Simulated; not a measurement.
# Calculated records

```
! title: Simulated STM of Hf(0001)-c(4x2)-Sb, hcp site
! method: plane-wave DFT, PBE-D3(BJ), built-in PAW; Tersoff-Hamann images (and 1 further level or step)
! program: unnamed code
! settings of one run: cutoff 420 eV, 10×12×1 k-mesh, Fermi-Dirac occupations, smearing width 0.05 eV, surface Hf(0001)-c(4x2)-Sb, hcp site, biases (-0.05, -0.4, -1.2, 0.05, 0.4, 1.2) V, heights (3, 5) Å, PAW set soft 2
! cost: 4 runs, 39 min in all on 4 threads of Intel Xeon Platinum 8259CL at 2.50GHz (Skylake/Cascade Lake), shared host (the runs of this entry)
! notes: The program’s warnings: bands unlocked at the loops exit, k point list ram cut and slots ram shed. Windows of 0.1 eV or less hold few states of the mesh, so their images are sensitive to sampling. The in-plane cell was held at the value typed in, not relaxed. Spin-orbit coupling is left out, which matters for the bands of elements this heavy.
! work function: 4.65 eV
! filled states, sample bias -0.05 V, setpoint the mean density at 3 Å: corrugation 1.8 Å, highest over Sb
! filled states, sample bias -0.05 V, setpoint the mean density at 5 Å: corrugation 1.2 Å, highest over Sb
! filled states, sample bias -0.4 V, setpoint the mean density at 3 Å: corrugation 1.5 Å, highest over Sb
! filled states, sample bias -0.4 V, setpoint the mean density at 5 Å: corrugation 1.0 Å, highest over Sb
! filled states, sample bias -1.2 V, setpoint the mean density at 3 Å: corrugation 1.8 Å, highest over Sb
! filled states, sample bias -1.2 V, setpoint the mean density at 5 Å: corrugation 1.2 Å, highest over Sb
! empty states, sample bias +0.05 V, setpoint the mean density at 3 Å: corrugation 1.7 Å, highest over Sb
! empty states, sample bias +0.05 V, setpoint the mean density at 5 Å: corrugation 1.3 Å, highest over Sb
! empty states, sample bias +0.4 V, setpoint the mean density at 3 Å: corrugation 1.3 Å, highest over Sb
! empty states, sample bias +0.4 V, setpoint the mean density at 5 Å: corrugation 0.85 Å, highest over Sb
! empty states, sample bias +1.2 V, setpoint the mean density at 3 Å: corrugation 1.3 Å, highest over Sb
! empty states, sample bias +1.2 V, setpoint the mean density at 5 Å: corrugation 0.78 Å, highest over Sb
CELL_PARAMETERS angstrom
6.40000 0.00000 0.00000
0.00000 5.54256 0.00000
0.00000 0.00000 27.20906
ATOMIC_POSITIONS crystal
Hf 0.00000 0.33333 0.31240
Hf 0.25000 0.83333 0.31240
Hf 0.50000 0.33333 0.31240
Hf 0.75000 0.83333 0.31240
Hf 0.00000 0.00000 0.40542
Hf 0.25000 0.50000 0.40542
Hf 0.50000 0.00000 0.40542
Hf 0.75000 0.50000 0.40542
Hf 0.00000 0.32600 0.50061
Hf 0.24482 0.83529 0.50010
Hf 0.50000 0.33849 0.49911
Hf 0.75518 0.83529 0.50010
Hf 0.00000 0.99679 0.58986
Hf 0.25226 0.50011 0.58847
Hf 0.50000 0.99962 0.58711
Hf 0.74774 0.50011 0.58847
Sb 0.50000 0.32229 0.67080
```

[Logs are printed without paths, hosts, clocks, repeated set-up lines and the standing remarks that a program may print on its own settings, such as how far it seeks lower states.]

[Hosts, paths, dates, database ids (printed as entryN), source tags and the programs' standing remarks are cut or masked in the printed files.]
